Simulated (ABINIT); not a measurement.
**A GW chain in ABINIT: AlGaP2 (zincblende [001] superlattice) (P-4m2)**

How does a plane-wave GW calculation on AlGaP2 (zincblende [001] superlattice) (P-4m2) run from the first input to the gap?

Program: ABINIT 10.8.3. Level of theory: LDA and many-body steps on it, plane waves. Results are calculated unless marked as measured.

The structure was built from a prototype and need not be the compound's stable phase.

## Step 1: The starting structure

Symmetry: P-4m2, No. 115, tetragonal system. The conventional cell has a = 3.832 Å, b = 3.832 Å, c = 5.405 Å, α = 90.00°, β = 90.00°, γ = 90.00°. Ga has 4 P at 2.34 Å nearest. Nearest to P lie 2 Ga at 2.34 Å and 2 Al at 2.35 Å. Nearest to Al lie 4 P at 2.35 Å. It derives from GaP. Farther neighbours are not listed.

Structure file:

```cif
data_structure
_symmetry_space_group_name_H-M 'P 1'
_symmetry_Int_Tables_number 1
_cell_length_a 3.8318
_cell_length_b 3.8318
_cell_length_c 5.4048
_cell_angle_alpha 90.000
_cell_angle_beta 90.000
_cell_angle_gamma 90.000
_cell_volume 79.36
loop_
_atom_site_label
_atom_site_type_symbol
_atom_site_fract_x
_atom_site_fract_y
_atom_site_fract_z
_atom_site_occupancy
Ga1 Ga 0.00000 0.00000 0.12500 1
P2 P 0.50000 0.00000 0.37425 1
Al3 Al 0.50000 0.50000 0.62500 1
P4 P 0.00000 0.50000 0.87575 1
```

The structure was relaxed with LDA. The structure type comes from a generator and need not be one that this composition takes. The runs that relaxed it are not among those shown.

## Step 2: Ground state

This step: ABINIT 10.8.3; DFT, LDA, plane waves, norm-conserving pseudopotentials.

The ground-state density comes first.

Input file run.abi:

```
acell 3*1.0 Angstrom
rprim 
  3.831797478269 -0.000000000000 -0.000000000000
  -0.000000000000 3.831797478269 0.000000000000
  -0.000000000000 0.000000000000 5.404841216857
ntypat 3
znucl 31 15 13
natom 4
typat 1 2 3 2
xred 
  0.000000000000 0.000000000000 0.125000000000
  0.500000000000 0.000000000000 0.374249172141
  0.500000000000 0.500000000000 0.625000000000
  0.000000000000 0.500000000000 0.875750827859
pp_dirpath "pseudos"
pseudos "Ga.upf, P.upf, Al.upf"
ecut 45
ngkpt 6 6 4
nshiftk 1
shiftk 0 0 0
kptopt 1
chksymbreak 0
nband 23
occopt 1
tolvrs 1e-10
nstep 60
prtwf 0
optforces 0
optstress 0
indata_prefix "in"
outdata_prefix "out"
tmpdata_prefix "tmp"
```

Launch:

```sh
$ OMP_NUM_THREADS=1 mpirun -n 4 abinit run.abi > log
```

Numbers of over 12 decimals in the logs are rounded to 6 here.

The log of the run:

```text
.Version 10.8.3 of ABINIT. v10.8.2 released Aug 2026.

 Symmetries : space group P-4 m 2 (#115); Bravais tP (primitive tetrag.)
================================================================================
 Values of the parameters that define the memory need of the present run
     intxc =       0    ionmov =       0      iscf =       7    lmnmax =       6
     lnmax =       6     mgfft =      64  mpssoang =       3    mqgrid =    3085
     natom =       4  nloc_mem =       1    nspden =       1   nspinor =       1
    nsppol =       1      nsym =       8    n1xccc =    2501    ntypat =       3
    occopt =       1   xclevel =       1
-    mband =          23        mffmem =           1         mkmem =           8
       mpw =        7752          nfft =      129600          nkpt =          30
================================================================================
  Rough estimation (10% accuracy) of disk space for files :
================================================================================

--------------------------------------------------------------------------------
------------- Echo of variables that govern the present computation ------------
--------------------------------------------------------------------------------
 -outvars: echo values of preprocessed input variables --------
            acell      1.8897261259E+00  1.8897261259E+00  1.8897261259E+00 Bohr

      chksymbreak           0
             ecut      4.50000000E+01 Hartree
-          fftalg         312

              ixc       -1012
              kpt      0.00000000E+00  0.00000000E+00  0.00000000E+00
                       1.66666667E-01  0.00000000E+00  0.00000000E+00
                       3.33333333E-01  0.00000000E+00  0.00000000E+00
                       5.00000000E-01  0.00000000E+00  0.00000000E+00
                       1.66666667E-01  1.66666667E-01  0.00000000E+00
                       3.33333333E-01  1.66666667E-01  0.00000000E+00
                       5.00000000E-01  1.66666667E-01  0.00000000E+00
                       3.33333333E-01  3.33333333E-01  0.00000000E+00
                       5.00000000E-01  3.33333333E-01  0.00000000E+00
   [... 19 further rows ...]
                       5.00000000E-01  3.33333333E-01  5.00000000E-01
                       5.00000000E-01  5.00000000E-01  5.00000000E-01
         kptrlatt        6    0    0      0    6    0      0    0    4
          kptrlen      4.08546786E+01
P           mkmem           8
            natom           4
            nband          23
            ngfft          45      45      64
             nkpt          30
            nstep          60
             nsym           8
           ntypat           3
              occ      2.000000  2.000000  2.000000  2.000000  2.000000  2.000000
                       2.000000  2.000000  2.000000  2.000000  2.000000  2.000000
                       2.000000  2.000000  2.000000  2.000000  2.000000  0.000000
                       0.000000  0.000000  0.000000  0.000000  0.000000
        optforces           0
        optstress           0
            prtwf           0
            rprim      3.8317974783E+00 -0.0000000000E+00 -0.0000000000E+00
[...]
spgroup         115

           tolvrs      1.00000000E-10

             xred      0.0000000000E+00  0.0000000000E+00  1.2500000000E-01
[...]
znucl       31.00000   15.00000   13.00000

================================================================================

 chkinp: Checking input parameters for consistency.

================================================================================
== DATASET  1 ==================================================================
-   mpi_nproc: 4, omp_nthreads: 1 (-1 if OMP is not activated)

--- !DatasetInfo
iteration_state: {dtset: 1, }
dimensions: {natom: 4, nkpt: 30, mband: 23, nsppol: 1, nspinor: 1, nspden: 1, mpw: 7752, }
cutoff_energies: {ecut:  45.0, pawecutdg:  -1.0, }
electrons: {nelect:   3.40000000E+01, charge:   0.00000000E+00, occopt:   1.00000000E+00, tsmear:   1.00000000E-02, }

 Real(R)+Recip(G) space primitive vectors, cartesian coordinates (Bohr,Bohr^-1):
 R(1)=  7.2410478  0.0000000  0.0000000  G(1)=  0.1381016  0.0000000  0.0000000
 R(2)=  0.0000000  7.2410478  0.0000000  G(2)=  0.0000000  0.1381016  0.0000000
 R(3)=  0.0000000  0.0000000 10.2136697  G(3)=  0.0000000  0.0000000  0.0979080
 Unit cell volume ucvol=  5.3553103E+02 bohr^3
 Angles (23,13,12)=  9.00000000E+01  9.00000000E+01  9.00000000E+01 degrees

 getcut: wavevector=  0.0000  0.0000  0.0000  ngfft=  45  45  64
         ecut(hartree)=     45.000   => boxcut(ratio)=   2.01224

--- Pseudopotential description ------------------------------------------------
- Ga Generated using ONCVPSP code by D. R. Hamann
- 31.00000  21.00000  180309                  znucl, zion, pspdat
12 -1012 2 -1 1858                            pspcod,pspxc,lmax,lloc,mmax
     nproj     2     2     2
  pspatm : epsatm=   21.89818218
         --- l  ekb(1:nproj) -->
[...]
pspatm: atomic psp has been read  and splines computed

- P Generated using ONCVPSP code by D. R. Hamann
- 15.00000   5.00000  180309                  znucl, zion, pspdat
12 -1012 2 -1 1298                            pspcod,pspxc,lmax,lloc,mmax
     nproj     2     2     2
  pspatm : epsatm=    7.03163270
         --- l  ekb(1:nproj) -->
[...]
pspatm: atomic psp has been read  and splines computed

- Al Generated using ONCVPSP code by D. R. Hamann
- 13.00000   3.00000  180309                  znucl, zion, pspdat
12 -1012 2 -1 1854                            pspcod,pspxc,lmax,lloc,mmax
     nproj     2     2     2
  pspatm : epsatm=    0.57439143
         --- l  ekb(1:nproj) -->
[...]
pspatm: atomic psp has been read  and splines computed

   1.24221853E+03                                ecore*ucvol(ha*bohr**3)
--------------------------------------------------------------------------------

_setup2: Arith. and geom. avg. npw (full set) are    7722.104    7722.090

================================================================================

--- !BeginCycle
iteration_state: {dtset: 1, }
solver: {iscf: 7, nstep: 60, nline: 4, wfoptalg: 0, }
tolerances: {tolvrs: 1.00E-10, }

     iter   Etot(hartree)      deltaE(h)  residm     vres2
 ETOT  1  -258.78908247754    -2.588E+02 5.424E-01 1.359E+04
 ETOT  2  -260.77758053325    -1.988E+00 1.142E-01 2.516E+04
 ETOT  3  -263.79463392155    -3.017E+00 1.348E-01 3.737E+03
 ETOT  4  -264.08922338369    -2.946E-01 1.543E-01 1.586E+03
 ETOT  5  -264.26762273874    -1.784E-01 1.473E-02 1.570E+02
 ETOT  6  -264.27393510950    -6.312E-03 6.998E-03 1.016E+02
 ETOT  7  -264.28568711688    -1.175E-02 4.636E-03 4.900E+00
 ETOT  8  -264.28618978378    -5.027E-04 6.158E-03 2.776E+00
 ETOT  9  -264.28662572254    -4.359E-04 7.121E-03 2.000E-02
 ETOT 10  -264.28662816165    -2.439E-06 2.177E-03 4.983E-05
 ETOT 11  -264.28662816808    -6.437E-09 1.399E-03 2.366E-06
 ETOT 12  -264.28662816881    -7.225E-10 3.885E-04 1.502E-07
 ETOT 13  -264.28662816881    -1.307E-12 4.734E-04 5.574E-10
 ETOT 14  -264.28662816880     6.935E-12 1.947E-04 3.106E-11

 At SCF step   14       vres2   =  3.11E-11 < tolvrs=  1.00E-10 =>converged.

--- !ResultsGS
iteration_state: {dtset: 1, }
comment   : Summary of ground state results
lattice_vectors:
- [  7.2410478,  -0.0000000,  -0.0000000, ]
- [ -0.0000000,   7.2410478,   0.0000000, ]
- [ -0.0000000,   0.0000000,  10.2136697, ]
lattice_lengths: [   7.24105,    7.24105,   10.21367, ]
lattice_angles: [ 90.000,  90.000,  90.000, ] # degrees, (23, 13, 12)
lattice_volume:   5.3553103E+02
convergence: {deltae:  6.935E-12, res2:  3.106E-11, residm:  1.947E-04, diffor:  0.000E+00, }
etotal    :  -2.64286628E+02
entropy   :   0.00000000E+00
fermie    :   1.76250413E-01
cartesian_stress_tensor: null
pressure_GPa: null
xred      :
- [  0.0000E+00,   0.0000E+00,   1.2500E-01, Ga]
- [  5.0000E-01,   0.0000E+00,   3.7425E-01,  P]
- [  5.0000E-01,   5.0000E-01,   6.2500E-01, Al]
- [  0.0000E+00,   5.0000E-01,   8.7575E-01,  P]
cartesian_forces: null
force_length_stats: {min: null, max: null, mean: null, }

 Integrated electronic density in atomic spheres:
 ------------------------------------------------
 Atom  Sphere_radius  Integrated_density
[...]
4        2.00000          2.83493452
================================================================================

 ----iterations are completed or convergence reached----

 Mean square residual over all n,k,spin=   72.903E-08; max=  19.467E-05
 reduced coordinates (array xred) for    4 atoms
       0.000000000000      0.000000000000      0.125000000000
       0.500000000000      0.000000000000      0.374249172141
       0.500000000000      0.500000000000      0.625000000000
       0.000000000000      0.500000000000      0.875750827859
 rms dE/dt=  0.0000E+00; max dE/dt=  0.0000E+00; dE/dt below (all hartree)
    1       0.000000000000      0.000000000000      0.000000000000
    2       0.000000000000      0.000000000000      0.000000000000
    3       0.000000000000      0.000000000000      0.000000000000
    4       0.000000000000      0.000000000000      0.000000000000

 cartesian coordinates (angstrom) at end:
    1      0.000000     0.000000     0.675605
    2      1.915899     0.000000     2.022757
    3      1.915899     1.915899     3.378026
    4      0.000000     1.915899     4.733294
 length scales=  1.889726125908  1.889726125908  1.889726125908 bohr
              =  1.000000000000  1.000000000000  1.000000000000 angstroms
 prteigrs : about to open file out_EIG
 Fermi (or HOMO) energy (hartree) =   0.17625   Average Vxc (hartree)=  -0.36014
 Eigenvalues (hartree) for nkpt=  30  k points:
 kpt#   1, nband= 23, wtk=  0.00694, kpt=  0.0000  0.0000  0.0000 (reduced coord)
  -5.06345   -3.26828   -3.26815   -3.26815   -0.35961   -0.35629   -0.35629   -0.35455
  -0.35329   -0.27142   -0.16851   -0.05046    0.08498    0.08498    0.17470    0.17625
   0.17625    0.23121    0.23978    0.27920    0.32856    0.32876    0.32876
 prteigrs : prtvol=0 or 1, do not print more k-points.

--- !EnergyTerms
iteration_state     : {dtset: 1, }
comment             : Components of total free energy in Hartree
kinetic             :  1.26011040417777E+02
hartree             :  1.34051532479266E+02
xc                  : -3.04953511264296E+01
Ewald energy        : -1.02963930506712E+02
psp_core            :  2.31960141755567E+00
local_psp           : -3.36535725085307E+02
non_local_psp       : -5.66737957649509E+01
total_energy        : -2.64286628168800E+02
total_energy_eV     : -7.19160551874919E+03
band_energy         : -3.33349209065284E+01

== END DATASET(S) ==============================================================
================================================================================

 -outvars: echo values of variables after computation  --------
           etotal     -2.6428662817E+02
            nband          23
             nkpt          30
          spgroup         115
 [... the other variables as echoed above ...]

 Calculation completed.
```

The job ended after 65 s (4 MPI ranks of Arm Neoverse V2, shared host; peak memory 0.43 GiB).

Numbers from this step:

| Item | Value |
| --- | --- |
| total energy | -7191.6055 eV |
| gap | 1.440 eV |
| k of the valence top | 0, 0, 0 |
| k of the conduction bottom | 0.5, 0.5, 0 |
| least direct gap | 1.496 eV |

The gap is indirect, with the least direct gap 0.06 eV higher.

## Step 3: Empty states on the mesh, 4×4×4 mesh, 246 bands

The sums over transitions need many empty states on a uniform mesh; this step solves for them.

run.abi: that of step 2 with these lines changed.

```diff
@@ -17,3 +17,3 @@
 ecut 45
-ngkpt 6 6 4
+ngkpt 4 4 4
 nshiftk 1
@@ -22,9 +22,10 @@
 chksymbreak 0
-nband 23
-occopt 1
-tolvrs 1e-10
+iscf -2
+irdden 1
+istwfk *1
+nband 246
+nbdbuf 22
+tolwfr 1e-09
 nstep 60
-prtwf 0
-optforces 0
-optstress 0
+prtvol 0
 indata_prefix "in"
```

The log of the run:

```text
.Version 10.8.3 of ABINIT. v10.8.2 released Aug 2026.

 Symmetries : space group P-4 m 2 (#115); Bravais tP (primitive tetrag.)
[... echo of the input left out ...]
== DATASET  1 ==================================================================
-   mpi_nproc: 4, omp_nthreads: 1 (-1 if OMP is not activated)

--- !DatasetInfo
iteration_state: {dtset: 1, }
dimensions: {natom: 4, nkpt: 18, mband: 246, nsppol: 1, nspinor: 1, nspden: 1, mpw: 7774, }
cutoff_energies: {ecut:  45.0, pawecutdg:  -1.0, }
electrons: {nelect:   3.40000000E+01, charge:   0.00000000E+00, occopt:   1.00000000E+00, tsmear:   1.00000000E-02, }

 Real(R)+Recip(G) space primitive vectors, cartesian coordinates (Bohr,Bohr^-1):
 R(1)=  7.2410478  0.0000000  0.0000000  G(1)=  0.1381016  0.0000000  0.0000000
 R(2)=  0.0000000  7.2410478  0.0000000  G(2)=  0.0000000  0.1381016  0.0000000
 R(3)=  0.0000000  0.0000000 10.2136697  G(3)=  0.0000000  0.0000000  0.0979080
 Unit cell volume ucvol=  5.3553103E+02 bohr^3
 Angles (23,13,12)=  9.00000000E+01  9.00000000E+01  9.00000000E+01 degrees

 getcut: wavevector=  0.0000  0.0000  0.0000  ngfft=  45  45  64
         ecut(hartree)=     45.000   => boxcut(ratio)=   2.01224

--- Pseudopotential description ------------------------------------------------
- Ga Generated using ONCVPSP code by D. R. Hamann
- 31.00000  21.00000  180309                  znucl, zion, pspdat
12 -1012 2 -1 1858                            pspcod,pspxc,lmax,lloc,mmax
     nproj     2     2     2
  pspatm : epsatm=   21.89818218
         --- l  ekb(1:nproj) -->
             0    4.942386   -1.222782
             1   -5.724586   -1.365263
             2  -10.663097   -3.851155
 pspatm: atomic psp has been read  and splines computed

- P Generated using ONCVPSP code by D. R. Hamann
- 15.00000   5.00000  180309                  znucl, zion, pspdat
12 -1012 2 -1 1298                            pspcod,pspxc,lmax,lloc,mmax
     nproj     2     2     2
  pspatm : epsatm=    7.03163270
         --- l  ekb(1:nproj) -->
[...]
pspatm: atomic psp has been read  and splines computed

- Al Generated using ONCVPSP code by D. R. Hamann
- 13.00000   3.00000  180309                  znucl, zion, pspdat
12 -1012 2 -1 1854                            pspcod,pspxc,lmax,lloc,mmax
     nproj     2     2     2
  pspatm : epsatm=    0.57439143
         --- l  ekb(1:nproj) -->
[...]
pspatm: atomic psp has been read  and splines computed

--------------------------------------------------------------------------------

================================================================================
 prteigrs : about to open file out_EIG
 Non-SCF case, kpt    1 (  0.00000  0.00000  0.00000), residuals and eigenvalues=
  5.19E-10  1.84E-10  1.86E-10  1.32E-10  4.77E-10  4.09E-10  6.81E-10  4.11E-10
  5.00E-10  1.20E-10  2.26E-10  6.67E-10  1.11E-10  4.83E-10  2.35E-10  2.86E-10
  4.22E-10  1.64E-10  2.36E-10  2.23E-10  2.66E-10  1.90E-10  6.08E-10  2.35E-10
[...]
7.23E-06  2.71E-05  2.18E-04  7.16E-04  2.05E-04  6.60E-04
 -5.0635E+00 -3.2683E+00 -3.2682E+00 -3.2682E+00 -3.5961E-01 -3.5629E-01
 -3.5629E-01 -3.5455E-01 -3.5329E-01 -2.7142E-01 -1.6851E-01 -5.0459E-02
[...]
3.9948E+00  4.0088E+00  4.0913E+00  4.0932E+00  4.1056E+00  4.1124E+00
 prteigrs : prtvol=0 or 1, do not print more k-points.

--- !ResultsGS
iteration_state: {dtset: 1, }
comment   : Summary of ground state results
lattice_vectors:
- [  7.2410478,  -0.0000000,  -0.0000000, ]
- [ -0.0000000,   7.2410478,   0.0000000, ]
- [ -0.0000000,   0.0000000,  10.2136697, ]
lattice_lengths: [   7.24105,    7.24105,   10.21367, ]
lattice_angles: [ 90.000,  90.000,  90.000, ] # degrees, (23, 13, 12)
lattice_volume:   5.3553103E+02
convergence: {deltae:  0.000E+00, res2:  0.000E+00, residm:  9.995E-10, diffor:  0.000E+00, }
etotal    :  -2.64286628E+02
entropy   :   0.00000000E+00
fermie    :   1.76250413E-01
cartesian_stress_tensor: null
pressure_GPa: null
xred      :
- [  0.0000E+00,   0.0000E+00,   1.2500E-01, Ga]
- [  5.0000E-01,   0.0000E+00,   3.7425E-01,  P]
- [  5.0000E-01,   5.0000E-01,   6.2500E-01, Al]
- [  0.0000E+00,   5.0000E-01,   8.7575E-01,  P]
cartesian_forces: null
force_length_stats: {min: null, max: null, mean: null, }

 Integrated electronic density in atomic spheres:
 ------------------------------------------------
 Atom  Sphere_radius  Integrated_density
[...]
================================================================================

 ----iterations are completed or convergence reached----

 Mean square residual over all n,k,spin=   36.038E-11; max=  99.949E-11
 reduced coordinates (array xred) for    4 atoms
[...]
0.500000000000      0.500000000000      0.625000000000
       0.000000000000      0.500000000000      0.875750827859

 cartesian coordinates (angstrom) at end:
    1      0.000000     0.000000     0.675605
    2      1.915899     0.000000     2.022757
    3      1.915899     1.915899     3.378026
    4      0.000000     1.915899     4.733294
 length scales=  1.889726125908  1.889726125908  1.889726125908 bohr
              =  1.000000000000  1.000000000000  1.000000000000 angstroms
 prteigrs : about to open file out_EIG
 Eigenvalues (hartree) for nkpt=  18  k points:
 kpt#   1, nband=246, wtk=  0.01563, kpt=  0.0000  0.0000  0.0000 (reduced coord)
[...]
3.70216    3.71361    3.72243    3.74091    3.81993    3.86500    3.87418    3.88679
   3.88679    3.93675    3.93675    3.97964    3.98527    3.98857    3.99129    3.99130
   3.99478    4.00875    4.09133    4.09322    4.10564    4.11242
 prteigrs : prtvol=0 or 1, do not print more k-points.

== END DATASET(S) ==============================================================
================================================================================

 -outvars: echo values of variables after computation  --------
            nband         246
             nkpt          18
          spgroup         115
 [... the other variables as echoed above ...]

 Calculation completed.
```

Elapsed: 6.7 min, on 4 MPI ranks; peak memory 0.91 GiB; 27 min of CPU time.

Numbers from this step:

- gap: 1.440 eV
- k of the valence top: 0, 0, 0
- k of the conduction bottom: 0.5, 0.5, 0
- least direct gap: 1.496 eV
- k points computed: 18
- lowest point of the top converged band, above the valence top: 95.9449 eV

On this mesh the gap is 1.440 eV.

(Part 1 of 2 ends here.)

[Paths, hosts, dates, memory and timing lines, banners, echoed tables and standing remarks are left out of the program output.]

[Logs are printed without paths, hosts, clocks, repeated set-up lines and the standing remarks that a program may print on its own settings, such as how far it seeks lower states.]

[Runs of the session that timed out or met a known fault of the program may be left out.]

[Hosts, paths, dates, database ids (printed as entryN), source tags and the programs' standing remarks are cut or masked in the printed files.]

[G0W0 gaps are taken among the corrected bands and points alone; a level outside them can change the order at an edge.]

[Where the unnamed code stands beside ABINIT at settings called matched, ABINIT's density can come from a denser mesh and the files from another edition; pairs whose starting gaps differed by over 0.03 eV were left out, so agreement reads better than it is.]
